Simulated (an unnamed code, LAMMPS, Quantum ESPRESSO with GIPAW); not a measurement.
# From local structure to NMR parameters in P8Ca2O22

The model is a phosphate glass of 32 atoms, P8Ca2O22, relaxed by DFT.

| atom | surroundings | further | mean bond (Å) | bridge angle (°) |
| --- | --- | --- | --- | --- |
| P1 | Q2 | next 2 P | 1.574 | 131 |
| P2 | Q2 | next 2 P | 1.569 | 128 |
| P3 | Q3 | next 3 P | 1.561 | 134 |
| P4 | Q3 | next 3 P | 1.566 | 135 |
| P5 | Q3 | next 3 P | 1.568 | 135 |
| P6 | Q2 | next 2 P | 1.567 | 124 |
| P7 | Q3 | next 3 P | 1.568 | 130 |
| P8 | Q2 | next 2 P | 1.584 | 135 |

Estimate the calculated NMR parameters of the sites listed (PBE; shieldings by GIPAW, field gradients by a separate PAW run).

To turn shieldings into shifts, lines fitted to measured solids are used. 31P: δ = (280.8 − σ) / 1.327, zero at 85 % H3PO4, fitted to 6 measured sites in AlPO4, BPO4, CaHPO4·2H2O, GaPO4, Li3PO4 and NH4H2PO4, with a scatter of 0.93 ppm (standard error over the points kept). Those crystals were relaxed in atoms and cell by the unnamed code on the PAW set used for this model (soft_1). The σ that goes into the line is σ_iso plus the shape term of a spherical sample, 7.2 ppm here. No line is used for 43Ca: fewer than four measured compounds were at hand. Of the shifts, some of 31P (fitted from -29.55 to 10.8 ppm) lie beyond the fitted range, where the error can exceed the scatter.

σ_iso holds no macroscopic shape term. These nuclei have spin ½ and no quadrupolar coupling.

| atom | σ_iso (ppm) | span (ppm) | δ_iso (ppm) |
| --- | --- | --- | --- |
| P1 | 308.4 | 344.5 | -26.2 |
| P2 | 298.2 | 233.1 | -18.6 |
| P3 | 331.8 | 253.1 | -43.9 |
| P4 | 328.5 | 239.0 | -41.4 |
| P5 | 326.0 | 252.2 | -39.5 |
| P6 | 293.9 | 207.5 | -15.3 |
| P7 | 320.8 | 273.4 | -35.6 |
| P8 | 317.2 | 398.0 | -32.9 |

The mean 31P shift falls with the number of bridging anions, by 17 ppm per bridge from Q2 to Q3, the order on which Qn assignments rest. The shares of structural units belong to this one small cell, cooled at 20 K/ps, and are not those of a real glass. The k mesh (2×2×2, shifted) is coarse and was not converged for this cell. The reference line of 31P has a scatter of 0.93 ppm.

Wall times in the study that this comes from, which may hold more runs than are used here (PBE, CaP4O11, 32 atoms, k-mesh 2×2×2), on shared hosts:

| program | run | cutoff | hardware | wall time |
| --- | --- | --- | --- | --- |
| unnamed code | SCF and fields at the nuclei | 420 eV | 4 threads of Arm Neoverse V2 | 17 s |

Each time is that of one step. Some steps read the files of earlier runs, which need not all be listed here.

[Hosts, paths, dates, database ids (printed as entryN), source tags and the programs' standing remarks are cut or masked in the printed files.]

[Where a shifted k mesh is named, it is that of the shielding runs; field gradients and relaxations by the unnamed code can have run on the unshifted mesh.]

[This study's Quantum ESPRESSO runs used a patched development version (8.0dev).]
